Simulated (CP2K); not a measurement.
**Core excitations of aniline**

Wanted: line positions and strengths at the N K edge of aniline.

Calculated with CP2K 2026.2; linear-response TDDFT with core-valence separation, all-electron GAPW.

## Step 1: Starting point

Bond lengths: N1–C2 1.400 Å, C2–C3 1.397 Å, C3–C4 1.397 Å, C4–C5 1.393 Å, C5–C6 1.393 Å, C2–C7 1.397 Å, C6–C7 1.398 Å, N1–H8 1.015 Å, N1–H9 1.015 Å, C3–H10 1.087 Å, C4–H11 1.087 Å, C5–H12 1.087 Å, C6–H13 1.087 Å, C7–H14 1.086 Å. Angles: N1–C2–C3 120.3°, N1–C2–C7 120.3°, C3–C2–C7 118.6°, C2–N1–H8 113.6°, C2–N1–H9 113.6°, H8–N1–H9 112.3°, C2–C3–C4 120.7°, C2–C3–H10 120.2°, C4–C3–H10 119.1°, C3–C4–C5 120.0°, C3–C4–H11 119.9°, C5–C4–H11 120.1°, C4–C5–C6 119.7°, C4–C5–H12 120.1°.

## Step 2: Geometry

The start structure is a rough guess, built from the bonding pattern.

run.inp reads:

```
&GLOBAL
  PROJECT mol
  RUN_TYPE GEO_OPT
  PRINT_LEVEL LOW
  PREFERRED_DIAG_LIBRARY SCALAPACK
&END GLOBAL
&MOTION
  &GEO_OPT
    OPTIMIZER BFGS
    MAX_ITER 60
    MAX_FORCE 6.0E-4
    MAX_DR 6.0E-3
    RMS_DR 3.0E-3
  &END GEO_OPT
&END MOTION
&FORCE_EVAL
  &DFT
    BASIS_SET_FILE_NAME BASIS_MOLOPT_UZH
    POTENTIAL_FILE_NAME POTENTIAL_UZH
    CHARGE 0
    &MGRID
      CUTOFF 320
      REL_CUTOFF 40
    &END MGRID
    &SCF
      EPS_SCF 1.0E-6
      MAX_SCF 60
    &END SCF
    &XC
      &XC_FUNCTIONAL PBE
      &END XC_FUNCTIONAL
    &END XC
  &END DFT
  &SUBSYS
    &CELL
      ABC 13 13 13
      PERIODIC XYZ
    &END CELL
    &TOPOLOGY
      &CENTER_COORDINATES
      &END CENTER_COORDINATES
    &END TOPOLOGY
    &COORD
      N     2.272000   -0.356900    0.317200
      C     0.914000   -0.118600    0.072700
      C     0.307000    1.047500    0.546400
      C    -1.070200    1.241500    0.410500
      C    -1.860100    0.248700   -0.164300
      C    -1.274400   -0.943000   -0.584600
      C     0.103400   -1.131500   -0.446200
      H     2.684800   -1.039400   -0.310400
      H     2.827800    0.489600    0.386100
      H     0.903600    1.818100    1.026800
      H    -1.525600    2.161300    0.767000
      H    -2.932100    0.395000   -0.265400
      H    -1.889600   -1.732800   -1.006900
      H     0.539200   -2.079600   -0.748800
    &END COORD
    &KIND N
      BASIS_SET TZV2P-MOLOPT-PBE-GTH-q5
      POTENTIAL GTH-PBE-q5
    &END KIND
    &KIND C
      BASIS_SET TZV2P-MOLOPT-PBE-GTH-q4
      POTENTIAL GTH-PBE-q4
    &END KIND
    &KIND H
      BASIS_SET TZV2P-MOLOPT-PBE-GTH-q1
      POTENTIAL GTH-PBE-q1
    &END KIND
  &END SUBSYS
&END FORCE_EVAL
```

Run with:

```
OMP_NUM_THREADS=4 cp2k.psmp -i run.inp -o run.out
```

Numbers of over 12 decimals in the logs are rounded to 6 here.

What it wrote:

```text
 [... set-up and first SCF ...]
    15 DIIS/Diag.  0.87E-06    1.0     0.00000049       -48.2353656735 -9.68E-12
  *** SCF run converged in    15 steps ***
  Electronic density on regular grids:        -36.0000000000       -0.0000000000
  Core density on regular grids:               35.9999999973       -0.0000000027
  Total charge density on r-space grids:       -0.0000000027
  Total charge density g-space grids:          -0.0000000027
  Overlap energy of the core charge distribution:               3.27146e-06
[...]
Total charge density on r-space grids:       -0.0000000026
  Total charge density g-space grids:          -0.0000000026
  Overlap energy of the core charge distribution:               2.96486e-06
  Self energy of the core charge distribution:               -114.681934
  Core Hamiltonian energy:                                     35.862559
  Hartree energy:                                              46.067758
  Exchange-correlation energy:                                -15.485234
  Total energy:                                               -48.236847
 ENERGY| Total FORCE_EVAL ( QS ) energy [hartree]            -48.236847
```

Run time: 2.5 min. Hardware: 4 threads of Arm Neoverse V1, shared host; peak memory 1.3 GiB; 6.6 min of CPU time.

The optimisation converged. Bond lengths (Å): N1–C2 1.399, C2–C3 1.407, C2–C7 1.407, C3–C4 1.394, C4–C5 1.399, C5–C6 1.399, C6–C7 1.395, N–H 1.016, C–H 1.089 to 1.092.

## Step 3: N K edge, PBEh(45%), aug-cc-pVDZ

One atom of each bonding pattern is excited: N1 (bonded to C and 2 H).

run.inp reads:

```
&GLOBAL
  PROJECT mol
  RUN_TYPE ENERGY
  PRINT_LEVEL LOW
  PREFERRED_DIAG_LIBRARY SCALAPACK
&END GLOBAL
&FORCE_EVAL
  &DFT
    BASIS_SET_FILE_NAME EMSL_BASIS_SETS
    POTENTIAL_FILE_NAME POTENTIAL
    AUTO_BASIS RI_XAS MEDIUM
    CHARGE 0
    &MGRID
      CUTOFF 300
      REL_CUTOFF 50
      NGRIDS 5
    &END MGRID
    &QS
      METHOD GAPW
    &END QS
    &POISSON
      PERIODIC NONE
      PSOLVER WAVELET
    &END POISSON
    &SCF
      SCF_GUESS ATOMIC
      EPS_SCF 1.0E-07
      MAX_SCF 60
    &END SCF
    &XC
      &XC_FUNCTIONAL
        &HYB_GGA_XC_PBEH
          _BETA 0.45
        &END HYB_GGA_XC_PBEH
      &END XC_FUNCTIONAL
      &HF
        FRACTION 0.45
        &MEMORY
          MAX_MEMORY 6000
        &END MEMORY
      &END HF
    &END XC
    &XAS_TDP
      &DONOR_STATES
        DEFINE_EXCITED BY_INDEX
        ATOM_LIST 1
        STATE_TYPES 1s
        N_SEARCH 7
        LOCALIZE
      &END DONOR_STATES
      TAMM_DANCOFF T
      N_EXCITED 30
      GRID N 150 200
      &KERNEL
        RI_REGION 3
        &XC_FUNCTIONAL
          &HYB_GGA_XC_PBEH
            _BETA 0.45
          &END HYB_GGA_XC_PBEH
        &END XC_FUNCTIONAL
        &EXACT_EXCHANGE
          FRACTION 0.45
        &END EXACT_EXCHANGE
      &END KERNEL
    &END XAS_TDP
    &LOCALIZE
    &END LOCALIZE
  &END DFT
  &SUBSYS
    &CELL
      ABC 14 14 14
      PERIODIC NONE
    &END CELL
    &TOPOLOGY
      &CENTER_COORDINATES
      &END CENTER_COORDINATES
    &END TOPOLOGY
    &COORD
      N     2.282887   -0.328891    0.292438
      C     0.908879   -0.133378    0.115348
      C     0.295179    1.054412    0.554358
      C    -1.082421    1.227761    0.426814
      C    -1.880013    0.225896   -0.136880
      C    -1.273694   -0.957951   -0.570089
      C     0.103772   -1.141071   -0.446660
      H     2.707795   -1.014043   -0.325039
      H     2.835677    0.520518    0.357508
      H     0.907376    1.841816    0.997793
      H    -1.535473    2.158382    0.770521
      H    -2.955497    0.366331   -0.236285
      H    -1.878966   -1.749844   -1.012438
      H     0.564500   -2.069940   -0.787389
    &END COORD
    &KIND N
      BASIS_SET aug-cc-pVDZ
      POTENTIAL ALL
    &END KIND
    &KIND C
      BASIS_SET aug-cc-pVDZ
      POTENTIAL ALL
    &END KIND
    &KIND H
      BASIS_SET aug-cc-pVDZ
      POTENTIAL ALL
    &END KIND
  &END SUBSYS
&END FORCE_EVAL
```

What it wrote:

```text
[banner, memory and clock lines left out]
 [... set-up lines ...]
 [... banner ...]
 TOTAL NUMBERS AND MAXIMUM NUMBERS
  Total number of            - Atomic kinds:                                   3
                             - Atoms:                                         14
                             - Shell sets:                                    91
                             - Shells:                                        98
                             - Primitive Cartesian functions:                168
                             - Cartesian basis functions:                    238
                             - Spherical basis functions:                    224
  Maximum angular momentum of the orbital basis functions:                     2
 SCF PARAMETERS         Density guess:                                    ATOMIC
                        max_scf:                                              60
                        max_scf_history:                                       0
                        max_diis:                                              4
                        eps_scf:                                        1.00E-07
                        eps_scf_history:                                0.00E+00
                        eps_diis:                                       1.00E-01
                        eps_eigval:                                     1.00E-05
                        level_shift [a.u.]:                             0.000000
                        Mixing method:                           DIRECT_P_MIXING
                        No outer SCF
 Extrapolation method: initial_guess
 Number of electrons:                                                         50
 Number of occupied orbitals:                                                 25
 Number of molecular orbitals:                                                25
 Number of orbital functions:                                                224
 Number of independent orbital functions:                                    224
 SCF WAVEFUNCTION OPTIMIZATION
  Step     Update method      Time    Convergence         Total energy    Change
     1 P_Mix/Diag. 0.40E+00   14.9     5.49631806      -289.5699706459 -2.90E+02
     2 P_Mix/Diag. 0.40E+00    3.0     3.26875276      -288.4026048913  1.17E+00
     3 P_Mix/Diag. 0.40E+00    3.0     1.99986383      -287.8698021370  5.33E-01
     4 P_Mix/Diag. 0.40E+00    2.9     1.22187379      -287.6150894650  2.55E-01
     5 P_Mix/Diag. 0.40E+00    2.9     0.74553551      -287.4864202197  1.29E-01
     6 P_Mix/Diag. 0.40E+00    3.0     0.45413141      -287.4181687202  6.83E-02
     7 P_Mix/Diag. 0.40E+00    3.0     0.27603106      -287.3805412230  3.76E-02
     8 P_Mix/Diag. 0.40E+00    2.9     0.16734245      -287.3592037838  2.13E-02
     9 P_Mix/Diag. 0.40E+00    2.9     0.10115391      -287.3468656441  1.23E-02
    10 P_Mix/Diag. 0.40E+00    3.0     0.06094802      -287.3396378216  7.23E-03
    11 DIIS/Diag.  0.45E-03    3.0     0.03594515      -287.3353675965  4.27E-03
    12 DIIS/Diag.  0.15E-04    3.0     0.00006765      -287.3290663048  6.30E-03
    13 DIIS/Diag.  0.50E-05    3.0     0.00003825      -287.3290663056 -8.68E-10
    14 DIIS/Diag.  0.39E-05    3.0     0.00001730      -287.3290663057 -3.75E-11
    15 DIIS/Diag.  0.74E-06    3.0     0.00000492      -287.3290663057 -2.55E-11
    16 DIIS/Diag.  0.23E-06    3.0     0.00000072      -287.3290663057 -2.44E-12
    17 DIIS/Diag.  0.16E-06    3.0     0.00000030      -287.3290663057 -1.14E-13
    18 DIIS/Diag.  0.49E-07    3.0     0.00000011      -287.3290663057  0.00E+00
    19 DIIS/Diag.  0.15E-07    3.0     0.00000002      -287.3290663057  1.14E-13
  *** SCF run converged in    19 steps ***
  Electronic density on regular grids:        -36.9225279354       13.0774720646
  Core density on regular grids:               50.0000000000       -0.0000000000
  Hard and soft densities (Lebedev):         -280.0683188704     -266.9908464070
  Total Rho_soft + Rho1_hard - Rho1_soft      -50.0000003987
  Total charge density (r-space):              -0.0000003987
  Total Rho_soft + Rho0_soft (g-space):        -0.0000004715
  Overlap energy of the core charge distribution:               1.14454e-05
  Self energy of the core charge distribution:               -232.349374
  Core Hamiltonian energy:                                    -47.997913
  Hartree energy:                                              91.793418
  Exchange-correlation energy:                                 -9.495933
  Hartree-Fock Exchange energy:                               -18.083826
  GAPW| Exc from hard and soft atomic rho1:                   -14.181002
  GAPW| local Eh = 1 center integrals:                        -57.014449
  Total energy:                                              -287.329066
  !===========================================================================!
  !                              XAS TDP                                      !
  !    Starting TDDFPT driven X-rays absorption spectroscopy calculations     !
  !===========================================================================!
  # Create and initialize the XAS_TDP environment
 LOCALIZE| The spread relative to a set of orbitals is computed
 LOCALIZE| Orbitals to be localized: Those with index between          1 and        7
 LOCALIZE| Spread defined by the Berry phase operator
 LOCALIZE| Optimal unitary transformation generated by Jacobi algorithm
  XAS_TDP| Reference calculation: Restricted Closed-Shell Kohn-Sham
  XAS_TDP| Tamm-Dancoff Approximation (TDA): On
  XAS_TDP| Transition Dipole Representation: VELOCITY
  XAS_TDP| EPS_PGF_XAS: 1.0E-05 (= EPS_PGF_ORB)
  XAS_TDP| EPS_FILTER: 1.0E-10
  XAS_TDP| Radial Grid(s) Info: Kind,  na,  nr
                                   N, 150, 200
  XAS_TDP| RI Region's Radius:  3.00 Ang
  XAS_TDP| XC Kernel Functional(s) used for the kernel:
 [... set-up lines ...]
  XAS_TDP| Exact Exchange Kernel: Yes
  EXACT_EXCHANGE| Scale: 0.450
  EXACT_EXCHANGE| Potential : Coulomb
  EXACT_EXCHANGE| EPS_SCREENING: 1.0E-08
  XAS_TDP| Overlap matrix occupation:  1.00
  # Localizing core orbitals for better identification
    Spread Functional     sum_in -w_i ln(|z_in|^2)    sum_in w_i(1-|z_in|^2)
                          sum_in w_i(1-|z_in|^2)/n
    Initial Spread (Berry) :                 0.9191475055        0.9179039744
                                             0.1311291392
    Localization by iterative Jacobi rotation
    Localization  for spin   1 converged in      3 iterations
    Spread Functional     sum_in -w_i ln(|z_in|^2)    sum_in w_i(1-|z_in|^2)
                          sum_in w_i(1-|z_in|^2)/n
    Total Spread (Berry) :                   0.6615903258        0.6609967616
                                             0.0944281088
  # Diagonalize localized MOs wrt the KS matrix in the subspace of each excited
    atom for better donor state identification.
  # Assign the relevant subset of the    7  lowest energy MOs to excited atoms
                    Associated    Associated        Distance to   MO spread (Ang^2)
  Spin  MO index    atom index     atom kind    MO center (Ang)   -w_i ln(|z_ij|^2)
     1         1             1             N          1.029E-04           1.985E-02
  # Integrating the xc kernel on the atomic grids ...
      Excited atom, natoms in RI_REGION:
                 1                    8
  # Computing the RI 3-center Coulomb integrals ...
  # Computing the RI 3-center Exchange integrals for batch    1(/   1) of 1 atoms of kind: N
  # Start of calculations for donor state of type 1s for atom   1 of kind N
    The following localized MO(s) have been associated with the donor state(s)
    based on the overlap with the components of a minimal STO basis:
                                             Spin   MO index     overlap(sum)
                                                1          1          0.99212
    The next best overlap for spin 1 is 0.00000 for MO with index    1
    Mulliken population analysis retricted to the associated MO(s) yields:
                                                  Spin  MO index     charge
                                                     1         1      0.992
    Calculations done:
    First singlet XAS excitation energy (eV):                397.970088
  !===========================================================================!
  !     End of TDDFPT driven X-rays absorption spectroscopy calculations      !
  !===========================================================================!
 ENERGY| Total FORCE_EVAL ( QS ) energy [hartree]           -287.329066
```

Run time: 74 s. Hardware: 4 threads; peak memory 3 GiB; 3.7 min of CPU time.

224 basis functions. The leading line of an atom is its first one with 35 % of the strongest within 2.5 eV of its lowest line over the strength cut. The first lines with a strength over 0.0015, states within 0.01 eV together:

| atom | energy (eV) | states | strength, one atom |
| --- | --- | --- | --- |
| N1 (bonded to C and 2 H) | 397.97 | 1 | 0.0082 |
|  | 398.50 | 1 | 0.0101 |
|  | 398.69 | 1 | 0.0185 |
|  | 399.12 | 1 | 0.0060 |
|  | 400.32 | 1 | 0.0040 |
|  | 400.40 | 1 | 0.0086 |
|  | 400.53 | 1 | 0.0025 |

On this uncorrected scale the thresholds (GW2X ionisation energy less its shift, from the run below) lie at N1 400.6 eV; lines above them are discretised continuum.

Broadened with Gaussians of full width 0.5 eV, alike atoms added (oscillator strength per eV; rows of zeros left out):

| E (eV) | sum |
| --- | --- |
| 397.50 | 0.001 |
| 397.75 | 0.009 |
| 398.00 | 0.017 |
| 398.25 | 0.020 |
| 398.50 | 0.043 |
| 398.75 | 0.045 |
| 399.00 | 0.023 |
| 399.25 | 0.010 |
| 399.50 | 0.003 |
| 399.75 | 0.002 |
| 400.00 | 0.006 |
| 400.25 | 0.023 |
| 400.50 | 0.033 |
| 400.75 | 0.028 |
| 401.00 | 0.016 |
| 401.25 | 0.005 |
| 401.50 | 0.007 |
| 401.75 | 0.015 |
| 402.00 | 0.014 |
| 402.25 | 0.011 |
| 402.50 | 0.011 |
| 402.75 | 0.016 |
| 403.00 | 0.019 |
| 403.25 | 0.030 |
| 403.50 | 0.030 |
| 403.75 | 0.012 |
| 404.00 | 0.005 |
| 404.25 | 0.008 |

## Step 4: GW2X correction, N K edge

Changed: GW2X switched on. The orbitals of the earlier run with this functional and basis are copied in, so most of the SCF is skipped.

run.inp: that of step 3 with these lines changed.

```diff
@@ -25,3 +25,3 @@
     &SCF
-      SCF_GUESS ATOMIC
+      SCF_GUESS RESTART
       EPS_SCF 1.0E-07
@@ -64,2 +64,4 @@
       &END KERNEL
+      &GW2X
+      &END GW2X
     &END XAS_TDP
```

What it wrote:

```text
 [... SCF ...]
 Total energy:                                              -287.329066
 [...]
  # Start of calculations for donor state of type 1s for atom   1 of kind N
    The following localized MO(s) have been associated with the donor state(s)
    based on the overlap with the components of a minimal STO basis:
                                             Spin   MO index     overlap(sum)
                                                1          1          0.99212
    The next best overlap for spin 1 is 0.00000 for MO with index    1
    Mulliken population analysis retricted to the associated MO(s) yields:
                                                  Spin  MO index     charge
                                                     1         1      0.992
    - GW2X correction for donor MO with spin  1 and MO index    1:
                             iteration                convergence (eV)
                                     1                       14.069938
                                     2                        3.251334
                                     3                        0.062245
                                     4                        0.000020
      Final GW2X shift for this donor MO (eV):   5.382036
    Calculations done:
    First singlet XAS excitation energy (eV):                403.352125
    Ionization potentials for XPS (GW2X):                    406.031022
  !===========================================================================!
  !     End of TDDFPT driven X-rays absorption spectroscopy calculations      !
  !===========================================================================!
 ENERGY| Total FORCE_EVAL ( QS ) energy [hartree]           -285.754586
```

Run time: 23 s. Hardware: 4 threads; peak memory 3 GiB; 71 s of CPU time.

The closing ENERGY line (-285.755 Ha) differs from the SCF total energy (-287.329 Ha); it is printed after the GW2X step and isn't used here.

Against PBEh(45%) in aug-cc-pVDZ, the leading line moves by +5.38 eV, to 403.35 eV.

| atom | GW2X shift (eV) | core ionisation energy (eV) | leading line (eV) | term value (eV) |
| --- | --- | --- | --- | --- |
| N1 | 5.38 | 406.03 | 403.35 | 2.68 |

## Step 5: Another basis, N K edge

Changed: basis from aug-cc-pVDZ to pc-1.

run.inp: that of step 3 with these lines changed.

```diff
@@ -94,3 +94,3 @@
     &KIND N
-      BASIS_SET aug-cc-pVDZ
+      BASIS_SET pc-1
       POTENTIAL ALL
@@ -98,3 +98,3 @@
     &KIND C
-      BASIS_SET aug-cc-pVDZ
+      BASIS_SET pc-1
       POTENTIAL ALL
@@ -102,3 +102,3 @@
     &KIND H
-      BASIS_SET aug-cc-pVDZ
+      BASIS_SET pc-1
       POTENTIAL ALL
```

What it wrote:

```text
 [... SCF ...]
 Total energy:                                              -287.229436
 [...]
  # Start of calculations for donor state of type 1s for atom   1 of kind N
    The following localized MO(s) have been associated with the donor state(s)
    based on the overlap with the components of a minimal STO basis:
                                             Spin   MO index     overlap(sum)
                                                1          1          0.99803
    The next best overlap for spin 1 is 0.00000 for MO with index    1
    Mulliken population analysis retricted to the associated MO(s) yields:
                                                  Spin  MO index     charge
                                                     1         1      0.998
    Calculations done:
    First singlet XAS excitation energy (eV):                397.860968
  !===========================================================================!
  !     End of TDDFPT driven X-rays absorption spectroscopy calculations      !
  !===========================================================================!
 ENERGY| Total FORCE_EVAL ( QS ) energy [hartree]           -287.229436
```

Run time: 37 s. Hardware: 4 threads; peak memory 1.8 GiB.

For N1 the rule picks another line of the list in the two runs, so no shift is given.

| atom | energy (eV) | states | strength, one atom |
| --- | --- | --- | --- |
| N1 (bonded to C and 2 H) | 397.86 | 1 | 0.0080 |
|  | 398.12 | 1 | 0.0174 |
|  | 398.43 | 1 | 0.0124 |
|  | 398.93 | 1 | 0.0256 |

(Continued in part 2 of 2.)

[Banner, clock and machine lines of the logs are left out without a mark of their own.]

[Logs are printed without paths, hosts, clocks, repeated set-up lines and the standing remarks that a program may print on its own settings, such as how far it seeks lower states.]

[Hosts, paths, dates, database ids (printed as entryN), source tags and the programs' standing remarks are cut or masked in the printed files.]
